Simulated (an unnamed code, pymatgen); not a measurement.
# What cell gives these lines?

Radiation: Cu Kα (mean) X-rays, λ = 1.54184 Å. One phase. It contains Bi, Pb and Cu. Its calculated density is 10.85 g/cm³.

The pattern is calculated, not measured: kinematic powder X-ray diffraction, neutral independent atoms without anomalous dispersion, Lorentz-polarisation factor of an unpolarised beam without monochromator (pymatgen; isotropic B of 0.27 Å² (Bi), 0.37 Å² (Pb) and 0.47 Å² (Cu)). Listed are lines of intensity 1 or more between 10° and 70°.

```
2θ (°)   d (Å)      I
26.649  3.3451    2.0
26.800  3.3266    4.0
29.553  3.0227  100.0
34.698  2.5853   39.0
35.997  2.4950   26.8
37.485  2.3993   21.2
38.595  2.3328   15.6
41.361  2.1829    3.8
41.774  2.1623   14.8
46.678  1.9459   21.5
52.946  1.7294   13.9
54.054  1.6965   17.9
57.606  1.6001   19.4
61.340  1.5113    1.8
62.811  1.4794   23.4
65.468  1.4257    1.1
65.846  1.4184   12.0
66.667  1.4029   16.9
66.888  1.3988    2.2
68.662  1.3669    1.9
```

**Task.** Index the lines, give the cell and say what the absences tell of the space group.

A cell with tetragonal axes accounts for every line: 1/d² = (h² + k²)/a² + l²/c². Least squares over the listed lines gives 1/a² = 0.086859 and 1/c² = 0.002510 Å⁻².

| 2θ (°) | 1/d² obs | hkl | 1/d² calc |
| --- | --- | --- | --- |
| 26.649 | 0.08937 | 101 | 0.08937 |
| 26.800 | 0.09037 | 006 | 0.09036 |
| 29.553 | 0.10945 | 103 | 0.10945 |
| 34.698 | 0.14961 | 105 | 0.14961 |
| 35.997 | 0.16065 | 008 | 0.16065 |
| 37.485 | 0.17372 | 110 | 0.17372 |
| 38.595 | 0.18376 | 112 | 0.18376 |
| 41.361 | 0.20985 | 107 | 0.20986 |
| 41.774 | 0.21388 | 114 | 0.21388 |
| 46.678 | 0.26409 | 116 | 0.26408 |
| 52.946 | 0.33436 | 118 | 0.33437 |
| 54.054 | 0.34744 | 200 | 0.34744 |
| 57.606 | 0.39058 | 1 0 11 | 0.39058 |
| 61.340 | 0.43780 | 206 | 0.43780 |
| 62.811 | 0.45689 | 213 | 0.45689 |
| 65.468 | 0.49199 | 0 0 14 | 0.49199 |
| 65.846 | 0.49705 | 215 | 0.49705 |
| 66.667 | 0.50808 | 208 | 0.50809 |
| 66.888 | 0.51107 | 1 0 13 | 0.51107 |
| 68.662 | 0.53518 | 1 1 12 | 0.53518 |

Cell: a = 3.3931 Å, c = 19.9596 Å; volume 229.8 Å³.

All indices obey h+k+l=2n, so the lattice is body-centred (I). The space group sets no further condition on zones or rows. Absences alone leave I4, I-4, I4/m, I422, I4mm, I-4m2, I-42m and I4/mmm; intensities must choose among them.

The cell's mass is ρV/1.6605 = 1501 u, which 2 × Cu2BiPb2 (750.47 u each) matches.

The pattern was computed from this structure, Cu2BiPb2, I4/mmm (no. 139):

| site | atom | x | y | z |
| --- | --- | --- | --- | --- |
| 2a | Bi | 0 | 0 | 0 |
| 4e | Pb | 0 | 0 | 0.3668 |
| 4d | Cu | 1/2 | 0 | 1/4 |

The structure is made up (other elements in a known structure type) and was relaxed with DFT (PBEsol) in that symmetry; it need not be stable.

Measured cost of the runs behind these results (Cu2BiPb2), all on 4 threads of Intel Xeon Platinum 8259CL at 2.50GHz (Skylake/Cascade Lake), shared host:

| program | run | level | atoms | k-mesh | cutoff | wall time |
| --- | --- | --- | --- | --- | --- | --- |
| pymatgen | X-ray powder pattern | – | – | – | – | 2.7 s |
| unnamed code | cell relaxation | PBEsol, spin-polarised | 5 | 8×8×8 | 420 eV | 8.3 min |

[Logs are printed without paths, hosts, clocks, repeated set-up lines and the standing remarks that a program may print on its own settings, such as how far it seeks lower states.]

[A formula made up here can match a known compound.]
